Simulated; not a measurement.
# I(V) of Rh(100) / 3 layers LiF / Rh(100)

How much leaks through the barrier in Rh(100) / 3 layers LiF / Rh(100)?

Program: an electronic-structure code. Level of theory: plane-wave DFT, PBE+D3(BJ), PAW files; relaxation of a short slab with its lowest layers held; PAW set soft_1, in the first sound run; inputs show where later runs differ. Results are calculated unless marked as measured.

## Step 1: Starting point

The cell holds 14 atoms: 8 Rh, 3 F and 3 Li. Its edges and angles: a = 2.689 Å, b = 2.689 Å, c = 36.471 Å, α = 90.0°, β = 90.0°, γ = 90.0°. It derives from LiF and Rh. Vacuum lies along c.

## Step 2: Relaxing the junction's middle

The distances at the junction aren't known in advance. A short slab of four layers a side finds them cheaply; its lowest layers are held. D3(BJ) dispersion is added in case the barrier binds weakly; it also acts between the metal's atoms, where it tends to overbind.

The input, input.yaml:

```yaml
crystal:
  lattice:
    - [2.6891977995, 0.0, 0.0]
    - [0.0, 2.6891977995, 0.0]
    - [0.0, 0.0, 36.4712641871]
  atoms:
    - { symbol: Rh, position: [0.5, 0.5, 0.1645130799] }
    - { symbol: Rh, position: [0.0, 0.0, 0.2166513878] }
    - { symbol: Rh, position: [0.5, 0.5, 0.2687896956] }
    - { symbol: Rh, position: [0.0, 0.0, 0.3209280035] }
    - { symbol: F, position: [0.0, 0.0, 0.4004426588] }
    - { symbol: Li, position: [0.5, 0.5, 0.4004426588] }
    - { symbol: F, position: [0.5, 0.5, 0.45887173] }
    - { symbol: Li, position: [0.0, 0.0, 0.45887173] }
    - { symbol: F, position: [0.0, 0.0, 0.5173008013] }
    - { symbol: Li, position: [0.5, 0.5, 0.5173008013] }
    - { symbol: Rh, position: [0.0, 0.0, 0.5968154566] }
    - { symbol: Rh, position: [0.5, 0.5, 0.6489537644] }
    - { symbol: Rh, position: [0.0, 0.0, 0.7010920723] }
    - { symbol: Rh, position: [0.5, 0.5, 0.7532303801] }
kpoints:
  mp_grid: { grid: [9, 9, 1] }
hamiltonian:
  xc: pbe
  dispersion: d3bj
  pseudopotentials: { kind: paw, paw: { folder: soft_1 } }
scf:
  occupations: { method: fermi_dirac, width: 0.1 }
relax:
  f_tol: 0.03
  max_steps: 80
  constraints: [{ sites: [0, 1] }]
output:
  write_potential: true
  write_density: true
  volumetric_format: npy
```

The run is started by

```console
> dft run input.yaml --threads 4 --pin off --max-ram 15360MiB --backend cpu --events-out ev --progress --plain --runs-dir out
```

Numbers of over 12 decimals in the logs are rounded to 6 here.

Log:

```text
Warning: crystal.symmetry: narrowed to the stabiliser of the relax constraints — unitary ops 16 → 8; lowered at sites 0, 1, 12, 13 (the operations that carried what is held of a site onto what its image site leaves free; the constrained walk keeps no symmetry that its constraints do not admit)
Engine: dft, aarch64-unknown-linux-gnu
Pseudopotentials: kind: paw
Pseudopotential: Rh, paw, valence charge 17, recommended cutoff 420 eV (normal), soft_1/Rh.paw
Pseudopotential: F, paw, valence charge 7, recommended cutoff 420 eV (normal), soft_1/F.paw
Pseudopotential: Li, paw, valence charge 3, recommended cutoff 420 eV (normal), soft_1/Li.paw
Functional definition: PBE
  parameter kappa = 0.804
  parameter beta = 0.066725
  exchange = pbe_x(kappa = kappa, mu = beta*pi^2/3)
  correlation = pbe_c(beta = beta)
Crystal: 14 atoms, lattice volume = 263.752 Å³
Basis set: ecut = 420 eV, 5221 PW (Γ), exchange–correlation on 36×36×500 points (8 copies of the dense FFT grid, shifted against one another)
Bands: 100, of which v1, the nominal top of the filled ones, is band 83 counted from 1 (82 counted from 0)
Symmetry: 8 space group operations
k-points: 15 of 81
Non-local potential: Rh, projectors of the file, l = 0: 3, l = 1: 2, l = 2: 2, l = 3: 1
Non-local potential: F, projectors of the file, l = 0: 2, l = 1: 2, l = 2: 1
Non-local potential: Li, projectors of the file, l = 0: 3, l = 1: 2, l = 2: 1
PAW form: soft (Blöchl's): semilocal exchange-correlation on the pseudo side does not see the compensation charge
PAW one-centre angular grid: Rh, 590 points (default); XC on 64 Gauss nodes
PAW one-centre angular grid: F, 110 points (default); XC on 64 Gauss nodes
PAW one-centre angular grid: Li, 110 points (default); XC on 96 Gauss nodes
Initial density: superposition of atomic densities (neutral atoms: chi_scale 0, normalization atom)
Initial wavefunctions: pseudopotential atomic-orbital guess
Functional: x = pbe(κ = 0.804, μ = 0.219515), c = pbe(β = 0.066725)
SCF iter   1: F=—  HF=-54279.111635 eV  |F-HF|=—  |Δ(HF+E_count)|=         —  Δρ=8.74e-2  dr2=4.94e1  ethr=3.10e-3  ⟨swp⟩=7.1  Hψ=5851  notcnv=0  defer=13
preconditioner: auto → LDOS  [metal: Δε(μ)=0.009 eV  Ē_g=7.335 eV  σ=0.100 eV  W_gap=0.02  n_scr=72 (ndim 8)  ℏωp=21.7 eV  f_vac=0.324  D(μ)=14.93/eV (n_scr^D=136)  β→1.0]
SCF iter   2: F=—  HF=-54280.012322 eV  |F-HF|=—  |Δ(HF+E_count)|=   9.01e-1  Δρ=1.12e-1  dr2=2.53e1  ethr=3.10e-3  ⟨swp⟩=3.4  Hψ=4062  notcnv=0  defer=32
SCF iter   3: F=—  HF=-54272.661750 eV  |F-HF|=—  |Δ(HF+E_count)|=    7.35e0  Δρ=1.42e-2  dr2=9.08e-1  ethr=3.10e-3  ⟨swp⟩=2.3  Hψ=3236  notcnv=0  defer=49
SCF iter   4: F=—  HF=-54272.543464 eV  |F-HF|=—  |Δ(HF+E_count)|=   1.18e-1  Δρ=7.19e-3  dr2=1.34e-1  ethr=5.47e-4  ⟨swp⟩=2.2  Hψ=2557  notcnv=0  defer=47
SCF iter   5: F=—  HF=-54272.524283 eV  |F-HF|=—  |Δ(HF+E_count)|=   1.92e-2  Δρ=2.05e-3  dr2=2.93e-2  ethr=8.10e-5  ⟨swp⟩=2.0  Hψ=2558  notcnv=0  defer=52
SCF iter   6: F=—  HF=-54272.525239 eV  |F-HF|=—  |Δ(HF+E_count)|=   9.56e-4  Δρ=1.29e-3  dr2=5.47e-3  ethr=1.76e-5  ⟨swp⟩=2.3  Hψ=2117  notcnv=0  defer=52
SCF iter   7: F=—  HF=-54272.524788 eV  |F-HF|=—  |Δ(HF+E_count)|=   4.51e-4  Δρ=4.56e-4  dr2=7.73e-4  ethr=3.30e-6  ⟨swp⟩=2.7  Hψ=2257  notcnv=0  defer=52
SCF iter   8: F=—  HF=-54272.524719 eV  |F-HF|=—  |Δ(HF+E_count)|=   6.88e-5  Δρ=1.16e-4  dr2=6.68e-5  ethr=4.66e-7  ⟨swp⟩=2.8  Hψ=2112  notcnv=0  defer=52
SCF iter   9: F=-54272.524725 eV  HF=-54272.524737 eV  |F-HF|=1.20e-5  |Δ(HF+E_count)|=   1.82e-5  Δρ=5.96e-5  dr2=1.75e-5  ethr=1.36e-8  ⟨swp⟩=12.0  Hψ=14407  notcnv=0
SCF 1 converged in 9 iterations: F = -54272.524725 eV  dr2 = 1.75e-5
  greatest PAW one-centre occupation: 1.000 electrons in one spin orbital (limit 2), on the Rh atom at site 2 (counted from 0), in its partial waves of l = 0
relax step   1: F+E_penalty+E_count = -54272.52472537 eV  Δ(F+E_penalty+E_count) = +0.000e0 eV  max|allowed force component| = 4.156e-1 eV/Å  Δτ_max = 0.0000 Å  (9 SCF iters, dr2 threshold 2.25e-5 eV, accepted)
Initial density: handed on by an earlier stage of this run
Initial wavefunctions: those handed on with the density
SCF iter   1: F=—  HF=-54272.661843 eV  |F-HF|=—  |Δ(HF+E_count)|=         —  Δρ=1.81e-2  dr2=9.89e0  ethr=3.10e-3  ⟨swp⟩=5.7  Hψ=4059  notcnv=0  defer=12
preconditioner: auto → LDOS  [metal: Δε(μ)=0.026 eV  Ē_g=7.971 eV  σ=0.100 eV  W_gap=0.06  n_scr=72 (ndim 8)  ℏωp=22.4 eV  f_vac=0.334  D(μ)=16.97/eV (n_scr^D=190)  β→1.0]
SCF iter   2: F=—  HF=-54272.593755 eV  |F-HF|=—  |Δ(HF+E_count)|=   6.81e-2  Δρ=5.68e-3  dr2=3.61e-1  ethr=3.10e-3  ⟨swp⟩=2.0  Hψ=1818  notcnv=0  defer=32
SCF iter   3: F=—  HF=-54272.580452 eV  |F-HF|=—  |Δ(HF+E_count)|=   1.33e-2  Δρ=5.23e-3  dr2=7.30e-2  ethr=2.17e-4  ⟨swp⟩=2.0  Hψ=2595  notcnv=0  defer=45
SCF iter   4: F=—  HF=-54272.566955 eV  |F-HF|=—  |Δ(HF+E_count)|=   1.35e-2  Δρ=1.06e-3  dr2=8.93e-3  ethr=4.40e-5  ⟨swp⟩=2.3  Hψ=2792  notcnv=0  defer=45
SCF iter   5: F=—  HF=-54272.566477 eV  |F-HF|=—  |Δ(HF+E_count)|=   4.78e-4  Δρ=5.16e-4  dr2=2.38e-3  ethr=5.38e-6  ⟨swp⟩=2.9  Hψ=2357  notcnv=0  defer=40
SCF iter   6: F=—  HF=-54272.566327 eV  |F-HF|=—  |Δ(HF+E_count)|=   1.50e-4  Δρ=2.84e-4  dr2=4.83e-4  ethr=1.43e-6  ⟨swp⟩=2.0  Hψ=1922  notcnv=0  defer=40
SCF iter   7: F=—  HF=-54272.566314 eV  |F-HF|=—  |Δ(HF+E_count)|=   1.33e-5  Δρ=8.00e-5  dr2=3.06e-5  ethr=2.91e-7  ⟨swp⟩=1.9  Hψ=1867  notcnv=0  defer=40
SCF iter   8: F=-54272.566313 eV  HF=-54272.566316 eV  |F-HF|=2.82e-6  |Δ(HF+E_count)|=   1.65e-6  Δρ=1.96e-5  dr2=3.61e-6  ethr=6.50e-9  ⟨swp⟩=12.1  Hψ=13017  notcnv=0
SCF 2 converged in 8 iterations: F = -54272.566313 eV  dr2 = 3.61e-6
  Residual-converged pass: ⟨swp⟩=1.1  Hψ=1561  notcnv=0  max |occ|·‖R‖ = 7.1e-9 eV (tolerance 1.0e-8 eV)  dr2=3.61e-6  dr2_onsite=6.64e-8  max |Δocc| = 6.6e-11
  greatest PAW one-centre occupation: 1.000 electrons in one spin orbital (limit 2), on the Rh atom at site 12 (counted from 0), in its partial waves of l = 0
relax step   2: F+E_penalty+E_count = -54272.56631280 eV  Δ(F+E_penalty+E_count) = -4.159e-2 eV  max|allowed force component| = 1.613e-1 eV/Å  Δτ_max = 0.1917 Å  (8 SCF iters, dr2 threshold 1.08e-5 eV, accepted)
SCF iter   1: F=—  HF=-54272.737943 eV  |F-HF|=—  |Δ(HF+E_count)|=         —  Δρ=2.09e-2  dr2=1.27e1  ethr=3.10e-3  ⟨swp⟩=5.3  Hψ=3938  notcnv=0  defer=22
preconditioner: auto → LDOS  [metal: Δε(μ)=0.016 eV  Ē_g=7.994 eV  σ=0.100 eV  W_gap=0.04  n_scr=72 (ndim 8)  ℏωp=22.4 eV  f_vac=0.336  D(μ)=16.82/eV (n_scr^D=190)  β→1.0]
SCF iter   2: F=—  HF=-54272.632938 eV  |F-HF|=—  |Δ(HF+E_count)|=   1.05e-1  Δρ=7.37e-3  dr2=5.39e-1  ethr=3.10e-3  ⟨swp⟩=2.0  Hψ=1818  notcnv=0  defer=38
SCF iter   3: F=—  HF=-54272.610203 eV  |F-HF|=—  |Δ(HF+E_count)|=   2.27e-2  Δρ=6.32e-3  dr2=1.12e-1  ethr=3.25e-4  ⟨swp⟩=2.0  Hψ=2573  notcnv=0  defer=43
SCF iter   4: F=—  HF=-54272.590053 eV  |F-HF|=—  |Δ(HF+E_count)|=   2.01e-2  Δρ=1.43e-3  dr2=1.37e-2  ethr=6.77e-5  ⟨swp⟩=2.3  Hψ=2699  notcnv=0  defer=43
SCF iter   5: F=—  HF=-54272.589183 eV  |F-HF|=—  |Δ(HF+E_count)|=   8.70e-4  Δρ=6.55e-4  dr2=3.81e-3  ethr=8.27e-6  ⟨swp⟩=2.9  Hψ=2326  notcnv=0  defer=43
SCF iter   6: F=—  HF=-54272.588942 eV  |F-HF|=—  |Δ(HF+E_count)|=   2.41e-4  Δρ=3.54e-4  dr2=7.25e-4  ethr=2.30e-6  ⟨swp⟩=2.0  Hψ=2060  notcnv=0  defer=43
SCF iter   7: F=—  HF=-54272.589056 eV  |F-HF|=—  |Δ(HF+E_count)|=   1.14e-4  Δρ=8.81e-5  dr2=5.73e-5  ethr=4.37e-7  ⟨swp⟩=1.9  Hψ=1871  notcnv=0  defer=43
SCF iter   8: F=—  HF=-54272.589062 eV  |F-HF|=—  |Δ(HF+E_count)|=   5.71e-6  Δρ=2.47e-5  dr2=2.61e-6  ethr=3.45e-8  ⟨swp⟩=1.9  Hψ=1922  notcnv=0  defer=43
SCF iter   9: F=-54272.589062 eV  HF=-54272.589063 eV  |F-HF|=2.23e-7  |Δ(HF+E_count)|=   9.31e-7  Δρ=6.20e-6  dr2=4.73e-7  ethr=9.80e-10  ⟨swp⟩=11.1  Hψ=11997  notcnv=0
SCF 3 converged in 9 iterations: F = -54272.589062 eV  dr2 = 4.73e-7
  greatest PAW one-centre occupation: 1.000 electrons in one spin orbital (limit 2), on the Rh atom at site 11 (counted from 0), in its partial waves of l = 0
relax step   3: F+E_penalty+E_count = -54272.58906242 eV  Δ(F+E_penalty+E_count) = -2.275e-2 eV  max|allowed force component| = 1.024e-1 eV/Å  Δτ_max = 0.1945 Å  (9 SCF iters, dr2 threshold 1.63e-6 eV, accepted)
[...]
relax step   4: F+E_penalty+E_count = -54272.60676282 eV  Δ(F+E_penalty+E_count) = -1.770e-2 eV  max|allowed force component| = 9.713e-2 eV/Å  Δτ_max = 0.1939 Å  (9 SCF iters, dr2 threshold 1.58e-6 eV, accepted)
[...]
relax step   5: F+E_penalty+E_count = -54272.61730633 eV  Δ(F+E_penalty+E_count) = -1.054e-2 eV  max|allowed force component| = 5.483e-2 eV/Å  Δτ_max = 0.1955 Å  (9 SCF iters, dr2 threshold 3.80e-6 eV, accepted)
[...]
relax step   6: F+E_penalty+E_count = -54272.61906922 eV  Δ(F+E_penalty+E_count) = -1.763e-3 eV  max|allowed force component| = 3.307e-2 eV/Å  Δτ_max = 0.0782 Å  (8 SCF iters, dr2 threshold 9.58e-7 eV, accepted)
SCF iter   1: F=—  HF=-54272.620310 eV  |F-HF|=—  |Δ(HF+E_count)|=         —  Δρ=1.02e-3  dr2=3.12e-2  ethr=4.07e-4  ⟨swp⟩=2.1  Hψ=2055  notcnv=0  defer=53
preconditioner: auto → LDOS  [metal: Δε(μ)=0.027 eV  Ē_g=8.139 eV  σ=0.100 eV  W_gap=0.07  n_scr=72 (ndim 8)  ℏωp=22.4 eV  f_vac=0.348  D(μ)=16.94/eV (n_scr^D=190)  β→1.0]
SCF iter   2: F=—  HF=-54272.619722 eV  |F-HF|=—  |Δ(HF+E_count)|=   5.88e-4  Δρ=5.67e-4  dr2=1.08e-3  ethr=1.88e-5  ⟨swp⟩=2.0  Hψ=2003  notcnv=0  defer=53
SCF iter   3: F=—  HF=-54272.619581 eV  |F-HF|=—  |Δ(HF+E_count)|=   1.41e-4  Δρ=2.35e-4  dr2=2.61e-4  ethr=6.51e-7  ⟨swp⟩=2.8  Hψ=2445  notcnv=0  defer=53
SCF iter   4: F=—  HF=-54272.619518 eV  |F-HF|=—  |Δ(HF+E_count)|=   6.28e-5  Δρ=8.30e-5  dr2=4.55e-5  ethr=1.58e-7  ⟨swp⟩=2.7  Hψ=2385  notcnv=0  defer=53
SCF iter   5: F=—  HF=-54272.619598 eV  |F-HF|=—  |Δ(HF+E_count)|=   7.97e-5  Δρ=3.83e-5  dr2=9.81e-6  ethr=2.74e-8  ⟨swp⟩=2.7  Hψ=2332  notcnv=0  defer=53
SCF iter   6: F=—  HF=-54272.619598 eV  |F-HF|=—  |Δ(HF+E_count)|=   2.45e-7  Δρ=1.61e-5  dr2=2.14e-6  ethr=5.91e-9  ⟨swp⟩=2.1  Hψ=1770  notcnv=0  defer=53
SCF iter   7: F=—  HF=-54272.619598 eV  |F-HF|=—  |Δ(HF+E_count)|=   3.49e-8  Δρ=6.51e-6  dr2=2.49e-7  ethr=1.29e-9  ⟨swp⟩=1.9  Hψ=1953  notcnv=0  defer=53
SCF iter   8: F=-54272.619598 eV  HF=-54272.619598 eV  |F-HF|=4.60e-8  |Δ(HF+E_count)|=   1.47e-8  Δρ=2.60e-6  dr2=4.46e-8  ethr=6.02e-11  ⟨swp⟩=9.7  Hψ=10318  notcnv=0
SCF 7 converged in 8 iterations: F = -54272.619598 eV  dr2 = 4.46e-8
relax step   7: F+E_penalty+E_count = -54272.61959804 eV  Δ(F+E_penalty+E_count) = -5.288e-4 eV  max|allowed force component| = 1.302e-2 eV/Å  Δτ_max = 0.0214 Å  (8 SCF iters, accepted)
NSCF: frozen V_eff on 15 k-points
the band table was solved once a step of the walk had ended and its energy, with any forces and stress, was formed, with the checks that follow a solve (7538 applications of the Hamiltonian). They found nothing against the state; the energy, forces and stress were not computed again (output.eigenvalues in the input reference)
WARN: The output density's exchange-correlation potential varies sharply where the density is thin. Do not read a vacuum level from v_tot or v_xc, or from such a field of the output density. On a cell that repeats whose density bears no net charge and no dipole along the vacuum's axis use v_es (v_loc + v_h of the components); under efield.dipole_correction with no amplitude use v_es + v_field, which holds any externa [...]
SCF converged after 8 iterations
Free energy (F): -54272.619598 eV
Harris-Foulkes:  -54272.619598 eV  (|F-HF|=4.60e-8)
Internal energy: -54272.088712 eV  (E = F + TS)
E sigma→0 (E₀):  -54272.354155 eV
Entropy (-TS):   -0.530886 eV (-37.920 meV/atom)
Fermi energy:    8.277524 eV
--- Per-component energies (eV) ---
  E_band       = -2817.900128
  E_kinetic    = 4944.102525
  E_local      = -251827.678566  (includes V_loc(G=0)·N_el)
  E_nonlocal   = 2597.200485
  E_hartree    = 123204.799551
  E_xc         = -1870.487429
  E_vxc        = -2354.077797  (∫ρ·V_xc dr)
  E_paw        = -29517.241729  (= ΣΔE_a)
  E_vpaw       = -2587.046065  (= ΣTr[D̂ρ^β])
  E_aug_tail   = 0.003527  (compensation charges beyond the density's cutoff)
  E_ewald      = 98202.426172
  E_disp       = -5.213247  (pairwise vdW)
  E_smearing   = -0.530886  (= −TS)
  E_closure    = 0.000000  (closes the sum)
  Σ components = -54272.619598   (vs F -54272.619598, Δ=0.00e0)
--- Forces (eV/Å), atoms counted from 1 ---
  atom   1  Rh     0.00000000     0.00000000     0.40507307
  atom   2  Rh     0.00000000     0.00000000    -0.40039083
  atom   3  Rh     0.00000000     0.00000000     0.00076623
  atom   4  Rh    -0.00000000     0.00000000    -0.00552830
  atom   5  F      0.00000000     0.00000000    -0.01030796
  atom   6  Li     0.00000000     0.00000000     0.01302281
  atom   7  F      0.00000000     0.00000000    -0.00826128
  atom   8  Li     0.00000000     0.00000000     0.00388276
  atom   9  F     -0.00000000     0.00000000     0.01092953
  atom  10  Li    -0.00000000     0.00000000    -0.00790526
  atom  11  Rh    -0.00000000     0.00000000    -0.00013561
  atom  12  Rh    -0.00000000     0.00000000    -0.00061227
  atom  13  Rh     0.00000000     0.00000000    -0.00124094
  atom  14  Rh    -0.00000000     0.00000000     0.00075971
  max |Σ_I F_I| component: 5.17e-5 eV/Å
--- Band table (eV; the first three rows and the last of 15) ---
  k-point 0: bands = [... 79 lower, 7.9736, 8.0564, 8.0898, 8.0898, 8.0998, 8.0998, 8.7040, 8.7183, ... 13 higher]
  k-point 1: bands = [... 79 lower, 7.5368, 7.5384, 7.7460, 7.7545, 8.3937, 8.4127, 8.4427, 8.4433, ... 13 higher]
  k-point 2: bands = [... 79 lower, 7.4851, 7.4920, 7.6600, 7.6684, 8.0765, 8.0883, 8.2361, 8.2430, ... 13 higher]
  k-point 14: bands = [... 79 lower, 8.8514, 8.8616, 9.0355, 9.0643, 9.4229, 9.4472, 9.5452, 9.5775, ... 13 higher]
--- Relaxed structure (7 steps of the walk, 7 accepted, 0 SCFs on fresh bases) ---
  F+E_penalty+E_count = -54272.61959804 eV   max|allowed force component| = 1.302e-2 eV/Å
  atoms:
    - { symbol: Rh, position: [0.5, 0.5, 0.164513] }
    - { symbol: Rh, position: [0.0, 0.0, 0.216651] }
    - { symbol: Rh, position: [0.5, 0.5, 0.268758] }
    - { symbol: Rh, position: [0, 0.0, 0.319521] }
    - { symbol: F, position: [0, 0.0, 0.391578] }
    - { symbol: Li, position: [0.5, 0.5, 0.390512] }
    - { symbol: F, position: [0.5, 0.5, 0.448594] }
    - { symbol: Li, position: [0, 0.0, 0.448401] }
    - { symbol: F, position: [0, 0.0, 0.505529] }
    - { symbol: Li, position: [0.5, 0.5, 0.506187] }
    - { symbol: Rh, position: [0, 0.0, 0.577332] }
    - { symbol: Rh, position: [0.5, 0.5, 0.628023] }
    - { symbol: Rh, position: [0, 0.0, 0.680464] }
    - { symbol: Rh, position: [0.5, 0.5, 0.731007] }
```

Run time: 94 s. Hardware: 4 threads of Arm Neoverse V1, shared host; peak memory 0.96 GiB; 6.2 min of CPU time.

This run has no spin polarisation, although Rh can carry a moment.

Step by step:

```csv
step,energy less that of the first step (eV),largest force component (eV/Å)
1,0.0000,0.4156
2,-0.0416,0.1613
3,-0.0643,0.1024
4,-0.0820,0.0971
5,-0.0926,0.0548
6,-0.0943,0.0331
7,-0.0949,0.0130
```

The atoms that moved most (Å):

```csv
atom,dx,dy,dz,length
Rh14,0.000,0.000,-0.811,0.811
Rh12,0.000,0.000,-0.763,0.763
Rh13,0.000,0.000,-0.752,0.752
Rh11,0.000,0.000,-0.711,0.711
F9,0.000,0.000,-0.429,0.429
Li10,0.000,0.000,-0.405,0.405
Li8,0.000,0.000,-0.382,0.382
F7,0.000,0.000,-0.375,0.375
```

Numbers from this step:

```
free energy             : -54272.6196 eV
energy at zero smearing : -54272.3542 eV
Fermi energy            : 8.278 eV
```

The largest force component on a free atom ends at 0.013 eV/Å, under the tolerance of 0.03, after 7 steps.

[end of part 1 of 2]

[Logs are printed without paths, hosts, clocks, repeated set-up lines and the standing remarks that a program may print on its own settings, such as how far it seeks lower states.]

[Hosts, paths, dates, database ids (printed as entryN), source tags and the programs' standing remarks are cut or masked in the printed files.]
